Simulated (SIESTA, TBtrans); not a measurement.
# 15 atomic layers of Ge(001) between CoSi2(001) leads (relaxed at zero bias, lead layers held): electron transport, part 2 of 3

A study of how the conductance of 15 atomic layers of Ge(001) between CoSi2(001) leads (relaxed at zero bias, lead layers held) changes with the level of theory. The current runs along the third cell vector; the first and last atoms are layers of the leads.

SIESTA 5.4.2 and TBtrans 5.4.2; PBE, numerical atomic orbitals (DZP), PseudoDojo norm-conserving files converted to PSML; other levels are named step by step (the session's first sound run).

So far. Step 2 (Relaxing the channel): The path lists 10 of the run's 12 geometries, picked evenly, with step numbers rebuilt afterwards that can be off by one. From the first geometry to the last the energy changes by -1.44 eV. Step 3 (Bulk run of the lead): SIESTA lists orbital radii in bohr. The longest on the lead's atoms, 6.84 bohr, is 3.62 Å, so two such orbitals overlap up to 7.24 Å; the nearest atoms of layers two apart are 12.30 Å apart.

### Step 4. Self-consistent junction, 0 V, case PBE, DZP, periodic

This step: PBE, numerical atomic orbitals (DZP), PseudoDojo norm-conserving files converted to PSML; periodic run of the junction (SIESTA 5.4.2).

System of this step: 15 atomic layers of Ge(001) between CoSi2(001) leads as built, then relaxed. The cell holds 53 atoms: 12 Co, 26 Si and 15 Ge. Its edges and angles: a = 3.818 Å, b = 3.818 Å, c = 56.594 Å, α = 90.0°, β = 90.0°, γ = 90.0°. Regions: left electrode layer, 12 atoms (4 Co and 8 Si); scattering region, 29 atoms (4 Co, 10 Si and 15 Ge); right electrode layer, 12 atoms (4 Co and 8 Si). The structure's axis is c.

The junction runs as a periodic cell, and its Hamiltonian is saved for the transmission.

The input, DEV.fdf:

```
SystemLabel DEV
NumberOfAtoms 53
NumberOfSpecies 3
%block ChemicalSpeciesLabel
  1 27 Co
  2 14 Si
  3 32 Ge
%endblock ChemicalSpeciesLabel
LatticeConstant 1.0 Ang
%block LatticeVectors
  3.818377 0.000000 0.000000
  0.000000 3.818377 0.000000
  0.000000 0.000000 56.594000
%endblock LatticeVectors
AtomicCoordinatesFormat Ang
%block AtomicCoordinatesAndAtomicSpecies
  0.000000 0.000000 0.675000 1
  1.909188 0.000000 2.025000 2
  0.000000 1.909188 2.025000 2
  1.909188 1.909188 3.375000 1
  1.909188 0.000000 4.725000 2
  0.000000 1.909188 4.725000 2
  0.000000 0.000000 6.075000 1
  1.909188 0.000000 7.425000 2
  0.000000 1.909188 7.425000 2
  1.909188 1.909188 8.775000 1
  1.909188 0.000000 10.125000 2
  0.000000 1.909188 10.125000 2
  0.000001 0.000001 11.435436 1
  1.909194 0.000001 12.701070 2
  0.000001 1.909194 12.710311 2
  1.909189 1.909189 14.089427 1
  1.909188 0.000001 15.250899 2
  0.000000 1.909188 15.398424 2
  -0.000001 -0.000000 17.034194 3
  1.909188 0.000000 18.699982 3
  1.909188 1.909189 20.207848 3
  -0.000000 1.909188 21.695164 3
  -0.000000 -0.000000 23.169624 3
  1.909188 -0.000000 24.646973 3
  1.909188 1.909188 26.130666 3
  -0.000000 1.909188 27.618592 3
  -0.000000 -0.000000 29.107672 3
  1.909188 -0.000000 30.592853 3
  1.909188 1.909188 32.070620 3
  -0.000000 1.909189 33.545538 3
  -0.000000 0.000000 35.035002 3
  1.909188 -0.000001 36.543190 3
  1.909188 1.909188 38.212348 3
  1.909189 -0.000000 40.007988 2
  -0.000001 1.909189 39.855228 2
  0.000000 -0.000001 41.172451 1
  1.909188 -0.000000 42.576833 2
  -0.000000 1.909191 42.568398 2
  1.909188 1.909188 43.854046 1
  1.909188 -0.000000 45.191397 2
  -0.000000 1.909188 45.176852 2
  0.000000 0.000000 46.469000 1
  1.909188 0.000000 47.819000 2
  0.000000 1.909188 47.819000 2
  1.909188 1.909188 49.169000 1
  1.909188 0.000000 50.519000 2
  0.000000 1.909188 50.519000 2
  0.000000 0.000000 51.869000 1
  1.909188 0.000000 53.219000 2
  0.000000 1.909188 53.219000 2
  1.909188 1.909188 54.569000 1
  1.909188 0.000000 55.919000 2
  0.000000 1.909188 55.919000 2
%endblock AtomicCoordinatesAndAtomicSpecies
XC.Functional GGA
XC.Authors PBE
PAO.BasisSize DZP
PAO.EnergyShift 0.01 Ry
PAO.SplitNorm 0.15
Mesh.Cutoff 300 Ry
ElectronicTemperature 300 K
Spin non-polarized
MaxSCFIterations 200
SCF.MustConverge true
SCF.DM.Tolerance 0.0001
SCF.H.Tolerance 0.001 eV
SCF.Mixer.Method Pulay
SCF.Mixer.Weight 0.05
SCF.Mixer.History 10
WriteMullikenPop 1
%block kgrid.MonkhorstPack
  6 0 0 0.0
  0 6 0 0.0
  0 0 2 0.0
%endblock kgrid.MonkhorstPack
%block TS.Elecs
  Left
  Right
%endblock TS.Elecs
%block TS.Elec.Left
  HS ELEC.TSHS
  DM-init bulk
  chemical-potential Left
  semi-inf-direction -A3
  electrode-position 1
  bulk true
  Eta 0.0001 eV
  Out-of-core false
  tbt.Out-of-core false
%endblock TS.Elec.Left
%block TS.Elec.Right
  HS ELEC.TSHS
  DM-init bulk
  chemical-potential Right
  semi-inf-direction +A3
  electrode-position end -1
  bulk true
  Eta 0.0001 eV
  Out-of-core false
  tbt.Out-of-core false
%endblock TS.Elec.Right
%block TS.ChemPots
  Left
  Right
%endblock TS.ChemPots
%block TS.ChemPot.Left
  mu V/2
  contour.eq
    begin
      C-Left
      T-Left
    end
%endblock TS.ChemPot.Left
%block TS.Contour.C-Left
  part circle
  from -120.0 eV + V/2 to -10 kT + V/2
  points 40
  method g-legendre
%endblock TS.Contour.C-Left
%block TS.Contour.T-Left
  part tail
  from prev to inf
  points 10
  method g-fermi
%endblock TS.Contour.T-Left
%block TS.ChemPot.Right
  mu -V/2
  contour.eq
    begin
      C-Right
      T-Right
    end
%endblock TS.ChemPot.Right
%block TS.Contour.C-Right
  part circle
  from -120.0 eV - V/2 to -10 kT - V/2
  points 40
  method g-legendre
%endblock TS.Contour.C-Right
%block TS.Contour.T-Right
  part tail
  from prev to inf
  points 10
  method g-fermi
%endblock TS.Contour.T-Right
TS.Elecs.Neglect.Principal true
TS.Contours.Eq.Pole 2.5 eV
%block TS.Contours.nEq
  neq
%endblock TS.Contours.nEq
%block TS.Contour.nEq.neq
  part line
  from -|V|/2 - 5 kT to |V|/2 + 5 kT
  delta 0.02 eV
  method mid-rule
%endblock TS.Contour.nEq.neq
SaveElectrostaticPotential true
DM.UseSaveDM true
SolutionMethod diagon
TS.HS.Save true
```

Command:

```console
$ OMP_NUM_THREADS=1 mpirun -n 8 siesta DEV.fdf > periodic.scf0.out
```

Output:

```text
[set-up: chosen lines alone; mixer, timer, moment and ruler lines and repeats of a warning are left out throughout]
                           *  WELCOME TO SIESTA  *
reinit: Reading from file DEV.fdf
reinit: System Label: DEV
Semicore shell(s) with  8 electrons included in the valence for Co
Semicore shell(s) with 10 electrons included in the valence for Ge
# WARNING: This information might be incomplete!
siesta: System type = bulk
initatomlists: Number of atoms, orbitals, and projectors:     53   836   954
redata: Spin configuration                          = none
redata: Mesh Cutoff                                 =   300.0000 Ry
redata: Max. number of SCF Iter                     =      200
Total number of electrons:   518.000000
siesta: k-grid: Number of k-points = 46
Attempting to read DM from file... Failed...
InitMesh: MESH = 40 x 40 x 600 = 960000
InitMesh: Mesh cutoff (required, used) =   300.000   303.294 Ry
[...]
iscf     Eharris(eV)        E_KS(eV)     FreeEng(eV)     dDmax    Ef(eV) dHmax(eV)
   scf:    1   -88623.656041   -89197.674535   -89197.724558  1.627250 -3.484810 39.775643
   scf:    2   -88875.575582   -89159.322649   -89159.360745  0.359416 -3.654916141.499273
   scf:    3   -89196.114411   -89325.149156   -89325.186291  0.187435 -3.853836 41.944618
   scf:    4   -89220.613893   -89304.303139   -89304.340128  0.065001 -3.909494 72.473891
   scf:    5   -89353.159898   -89360.661327   -89360.697919  0.049352 -3.948592 44.018946
   scf:    6   -89409.226530   -89395.804058   -89395.834819  0.050698 -4.083277 14.243037
   scf:    7   -89402.381414   -89401.093828   -89401.132194  0.026327 -4.109449  7.072944
   scf:    8   -89400.849886   -89401.843334   -89401.881782  0.025230 -4.156908  5.788003
   scf:    9   -89402.253164   -89402.148276   -89402.186799  0.009518 -4.162567  4.471410
   scf:   10   -89402.642164   -89402.438085   -89402.475864  0.011422 -4.164976  2.065918
   scf:   11   -89403.025286   -89402.823493   -89402.859701  0.040616 -4.174990  2.257513
   scf:   12   -89403.226882   -89403.057841   -89403.094266  0.022986 -4.181200  0.696578
   scf:   13   -89403.225917   -89403.145114   -89403.181353  0.014877 -4.184423  0.673187
   scf:   14   -89403.286494   -89403.220133   -89403.256272  0.020268 -4.188627  0.448507
   scf:   15   -89403.259175   -89403.241604   -89403.277812  0.010949 -4.191533  0.177778
   scf:   16   -89403.246533   -89403.244718   -89403.280959  0.003127 -4.190958  0.278482
   scf:   17   -89403.247180   -89403.246335   -89403.282630  0.000645 -4.191253  0.140788
   scf:   18   -89403.250993   -89403.249127   -89403.285534  0.004055 -4.190545  0.045664
   scf:   19   -89403.249495   -89403.249328   -89403.285733  0.000508 -4.190254  0.059532
   scf:   20   -89403.249680   -89403.249521   -89403.285933  0.000581 -4.189820  0.051826
   scf:   21   -89403.249888   -89403.249725   -89403.286135  0.000737 -4.189252  0.028294
   scf:   22   -89403.249961   -89403.249858   -89403.286273  0.000733 -4.188396  0.040609
   scf:   23   -89403.249963   -89403.249919   -89403.286341  0.000312 -4.187824  0.023973
   scf:   24   -89403.249993   -89403.249963   -89403.286382  0.000435 -4.186861  0.023982
   scf:   25   -89403.249969   -89403.249967   -89403.286386  0.000132 -4.186667  0.022232
   scf:   26   -89403.250009   -89403.249991   -89403.286399  0.000252 -4.186110  0.009207
   scf:   27   -89403.250015   -89403.250003   -89403.286405  0.000200 -4.185934  0.004675
   scf:   28   -89403.250014   -89403.250009   -89403.286407  0.000123 -4.185808  0.002363
   scf:   29   -89403.250012   -89403.250011   -89403.286408  0.000040 -4.185753  0.002158
   scf:   30   -89403.250015   -89403.250013   -89403.286409  0.000030 -4.185713  0.002552
   scf:   31   -89403.250015   -89403.250014   -89403.286409  0.000039 -4.185658  0.002401
   scf:   32   -89403.250017   -89403.250016   -89403.286410  0.000062 -4.185569  0.001632
   scf:   33   -89403.250017   -89403.250016   -89403.286410  0.000033 -4.185527  0.001776
   scf:   34   -89403.250017   -89403.250017   -89403.286410  0.000018 -4.185509  0.001132
   scf:   35   -89403.250017   -89403.250017   -89403.286410  0.000034 -4.185479  0.000876
SCF Convergence by DM+H criterion
max |DM_out - DM_in|         :     0.0000344964
max |H_out - H_in|      (eV) :     0.0008760756
SCF cycle converged after 35 iterations
[...]
siesta: E_KS(eV) =           -89403.2500
[...]
Max    0.556412    constrained
[...]
siesta: Final energy (eV):
siesta:  Band Struct. =  -13584.770721
siesta:       Kinetic =   50734.286068
siesta:       Hartree =   31520.438532
siesta:         Edftu =       0.000000
siesta:       Eso     =       0.000000
siesta:    Ext. field =       0.000000
siesta:         Exch. =  -18170.286891
siesta:         Corr. =   -1041.975776
siesta:     Bulk bias =       0.000000
siesta:   Exch.-corr. =  -19212.262667
siesta:  Ion-electron = -113331.423697
siesta:       Ion-ion =  -39114.288253
siesta:       Ekinion =       0.000000
siesta: D3 dispersion =       0.000000
siesta:         Total =  -89403.250017
siesta:         Fermi =      -4.185479
[...]
WARNING: BASIS_ENTHALPY and BASIS_HARRIS_ENTHALPY files are deprecated. They will be removed in future releases.
[...]
Job completed
Job completed
```

Elapsed: 26 min, on 8 MPI ranks of Arm Neoverse N1, shared host; peak memory 2.4 GiB.

This step gave:

```
free energy  : -89403.2864 eV
Fermi energy : -4.185 eV
orbitals     : 836
lead step    : -0.03101 eV
```

This run is periodic; the leads' self-energies come in only at the next step. Counted from each run's Fermi level, the end layer's on-site energies lie 0.031 eV from those of the bulk electrode, a small step on average. The largest force on an atom between the electrode layers is 0.42 eV/Å.

### Step 5. T(E) at 0 V, case PBE, DZP, periodic

This step: PBE, numerical atomic orbitals (DZP), PseudoDojo norm-conserving files converted to PSML; Hamiltonian of the periodic cell between leads' self-energies (TBtrans 5.4.2).

With the Hamiltonian fixed, the transmission follows on an energy grid along the real axis; no further self-consistency is needed.

The input, TBT.fdf:

```
TS.Voltage 0 eV
TBT.HS DEV.TSHS
%block TBT.k
  8 0 0 0.0
  0 8 0 0.0
  0 0 1 0.0
%endblock TBT.k
%block TBT.Contour.line
  from -1.02 eV to 1.02 eV
  delta 0.04 eV
  method mid-rule
%endblock TBT.Contour.line
TBT.T.Bulk true
TBT.DOS.Gf true
TBT.T.Eig 3
TBT.Elecs.Eta 0.0001 eV
%include DEV.fdf
```

Command:

```console
$ OMP_NUM_THREADS=1 mpirun -n 8 tbtrans TBT.fdf > periodic.tbt0.out
```

Output:

```text
[set-up: chosen lines alone; mixer, timer, moment and ruler lines and repeats of a warning are left out throughout]
                           *  WELCOME TO TBtrans  *
reinit: Reading from file TBT.fdf
reinit: System Label: DEV
tbt: Number of transport k-points = 34
tbt: Electronic temperature (reference)             =  300.0000 K
tbt: No applied bias
tbt:           >> Electrodes <<
tbt: >> Left
tbt:   Chemical shift                               =    0.000000 eV
tbt:   Electronic temperature                       =  300.000000 K
tbt:   Electrode self-energy imaginary Eta          =  0.1000E-03 eV
tbt: >> Right
tbt:   Chemical shift                               =    0.000000 eV
tbt:   Electronic temperature                       =  300.000000 K
tbt:   Electrode self-energy imaginary Eta          =  0.1000E-03 eV
ts:              >> TBtrans contour <<
 Left principal cell is perfect!
 Right principal cell is perfect!
Region (29): [A]-device
  [ 13 -- 41 ]
  [ 1 -- 12 ]
  [ 13 -- 19 ]
  [ 42 -- 53 ]
  [ 34 -- 41 ]
Region (6): [TRI] device region
tbt: [memory] sum of electrode and sparse: 31.128 MB
tbt: Estimated file size of DEV.TBT.nc: 5.579 MB
[...]
Currents (ensure entire Fermi function window):
Left -> Right, V [V] / I [A]:  0.00000     V /  0.00000     A
Left -> Right, V [V] / P [W]:  0.00000     V /  0.00000     W
```

It took 3.2 min on 8 MPI ranks; peak memory 0.61 GiB.

Numbers from this step:

* transmission at the Fermi level: 0.06294
* open channels of the lead: 1.296
* conductance: 0.06375 G₀
* conductance per area: 3.39e13 S/m²
* thermopower: 36.28 μV/K

One spin. Transmission against energy, zero at the Fermi level:

```tsv
energy (eV)	transmission
-1.000	0.152
-0.920	0.214
-0.880	0.211
-0.800	0.190
-0.720	0.177
-0.640	0.146
-0.600	0.163
-0.520	0.106
-0.440	0.103
-0.360	0.114
-0.320	0.128
-0.280	0.150
-0.240	0.148
-0.160	0.113
-0.120	0.103
-0.040	0.0778
0.000	0.0629
0.040	0.0494
0.120	0.0343
0.160	0.0429
0.240	0.0336
0.320	0.0210
0.360	0.0211
0.440	0.0195
0.520	0.0214
0.600	0.0265
0.640	0.0284
0.720	0.0324
0.800	0.0381
0.880	0.0697
0.920	0.0757
1.000	0.0445
```

At the mean Fermi level; k in fractions of b1, b2. Transmission by k:

```tsv
k1	k2	weight	t
-0.375	0	0.03125	0.01935
-0.25	0	0.03125	0.02304
-0.125	0	0.03125	0.5046
0	0	0.01562	1.499
0.5	0	0.01562	1.33e-8
-0.375	0.125	0.03125	3.03e-5
-0.25	0.125	0.03125	0.00795
-0.125	0.125	0.03125	0.01676
0	0.125	0.03125	0.5668
0.125	0.125	0.03125	0.01676
0.25	0.125	0.03125	0.00795
0.375	0.125	0.03125	3.03e-5
0.5	0.125	0.03125	1.16e-11
-0.375	0.25	0.03125	5.53e-14
-0.25	0.25	0.03125	0.02439
-0.125	0.25	0.03125	0.006173
0	0.25	0.03125	0.02343
0.125	0.25	0.03125	0.006173
0.25	0.25	0.03125	0.02439
0.375	0.25	0.03125	5.53e-14
0.5	0.25	0.03125	5.05e-16
-0.375	0.375	0.03125	3.69e-16
-0.25	0.375	0.03125	5.11e-14
-0.125	0.375	0.03125	3.52e-7
0	0.375	0.03125	0.01681
0.125	0.375	0.03125	3.52e-7
0.25	0.375	0.03125	5.11e-14
0.375	0.375	0.03125	3.69e-16
0.5	0.375	0.03125	9.53e-17
-0.375	0.5	0.03125	1.07e-16
-0.25	0.5	0.03125	4.00e-16
-0.125	0.5	0.03125	4.87e-12
0	0.5	0.01562	1.85e-8
0.5	0.5	0.01562	3.31e-17
```

Mulliken DOS an atom, one spin over height of the atomic layer and energy from the Fermi level.

Ten even steps from '0' (0.01 states/eV) to '9' (1.07 states/eV), each cell a mean:
```
000000000000000000000000
001000000000000000000000
000000000000000000000000
000000000000000000000000
000000000000000000000000
000000000000002327749110
101000000000000000000010
101000000000000000001010
101100000000000000011010
101111000000000000111010
101000000000000000001010
101000000000000000001010
201000000000000000001020
301100000000000000001031
301000000000000000001031
301000000000000000001031
412000000000000000002141
512001000000000001002161
612111000000000000112171
713104311002133232114161
403101100000000001013040
616000000000000000005161
```
Columns: height of the atomic layer (Å) from 11.4 to 45.2 (not evenly spaced); rows upwards: energy from the Fermi level (eV) from -1 to 1.

One spin. Table of open channels of the lead by energy, zero at the Fermi level:

energy (eV), open channels of the lead and a bar from the least value:
```
   -1.000       1.95 #####################
   -0.920       1.70 #################
   -0.800       1.89 ####################
   -0.720       2.51 ##############################
   -0.600       2.42 #############################
   -0.520       2.29 ##########################
   -0.440       2.17 ########################
   -0.320       1.80 ##################
   -0.240       1.86 ###################
   -0.160       1.61 ###############
   -0.040       1.30 ##########
    0.000       1.30 ##########
    0.040       1.30 ##########
    0.160       1.17 ########
    0.240       1.23 #########
    0.320       1.30 ##########
    0.440       1.05 ######
    0.520       0.92 ####
    0.600       0.80 ##
    0.720       0.81 ##
    0.800       0.75 #
    0.920       0.69 
    1.000       0.69
```

One spin; device region. Table of density of states, device by energy, zero at the Fermi level; read off at these points:

```tsv
energy (eV)	density of states, device (states/eV)
-1.000	7.40
-0.920	3.77
-0.880	4.17
-0.800	4.58
-0.760	11.9
-0.720	5.19
-0.640	3.98
-0.600	5.42
-0.520	3.34
-0.440	2.94
-0.360	2.75
-0.320	2.76
-0.240	3.11
-0.160	2.57
-0.120	2.47
-0.040	2.16
0.000	2.09
0.040	2.05
0.120	2.47
0.160	2.88
0.240	2.07
0.320	1.85
0.360	2.31
0.440	1.48
0.520	11.8
0.600	1.51
0.640	2.03
0.720	1.11
0.800	1.08
0.880	1.29
0.920	1.70
1.000	1.17
```

Eigenchannel transmission against energy, zero at the Fermi level:

```tsv
energy (eV)	channel 1	channel 2	channel 3
-1.000	0.0918	0.0481	0.0119
-0.920	0.151	0.0533	0.0102
-0.800	0.145	0.0379	0.00731
-0.720	0.138	0.0327	0.00600
-0.600	0.138	0.0194	0.00508
-0.520	0.0848	0.0171	0.00423
-0.440	0.0833	0.0155	0.00379
-0.320	0.109	0.0152	0.00341
-0.240	0.129	0.0159	0.00319
-0.160	0.0938	0.0166	0.00296
-0.040	0.0604	0.0147	0.00276
0.000	0.0472	0.0130	0.00276
0.040	0.0354	0.0112	0.00279
0.160	0.0327	0.00709	0.00306
0.240	0.0254	0.00544	0.00277
0.320	0.0146	0.00445	0.00189
0.440	0.0155	0.00281	0.00117
0.520	0.0178	0.00263	9.4e-4
0.600	0.0232	0.00254	7.9e-4
0.720	0.0274	0.00452	4.1e-4
0.800	0.0287	0.00917	2.4e-4
0.920	0.0619	0.0136	1.8e-4
1.000	0.0303	0.0140	1.7e-4
```

The conductance is 0.0637 G0. The largest eigenchannels at the Fermi level pass 0.047, 0.013 and 0.0028 (means over the transverse mesh). The thermopower is positive, since T(E) falls through the Fermi level. By hand: With G0 = 2e²/h = 77.48 µS, G = 0.0637 × 77.48 µS = 4.94 µS, a resistance of 202 kΩ a cell. Mott's formula S = −(π²k²T/3e) d ln T/dE has the factor 7.33 µV/K × eV at 300 K; T(−0.05 eV) = 0.08139 and T(+0.05 eV) = 0.04673 give a slope of -5.55 per eV and S ≈ 40.7 µV/K, against 36.3 from the full integral. Per area that is a resistance of 0.0295 Ω µm².

(Part 2 of 3 ends here.)

[Logs are printed without paths, hosts, clocks, repeated set-up lines and the standing remarks that a program may print on its own settings, such as how far it seeks lower states.]

[Hosts, paths, dates, database ids (printed as entryN), source tags and the programs' standing remarks are cut or masked in the printed files.]

[The hand estimate by Mott's formula is printed only where it lies within 25 % of the full integral.]
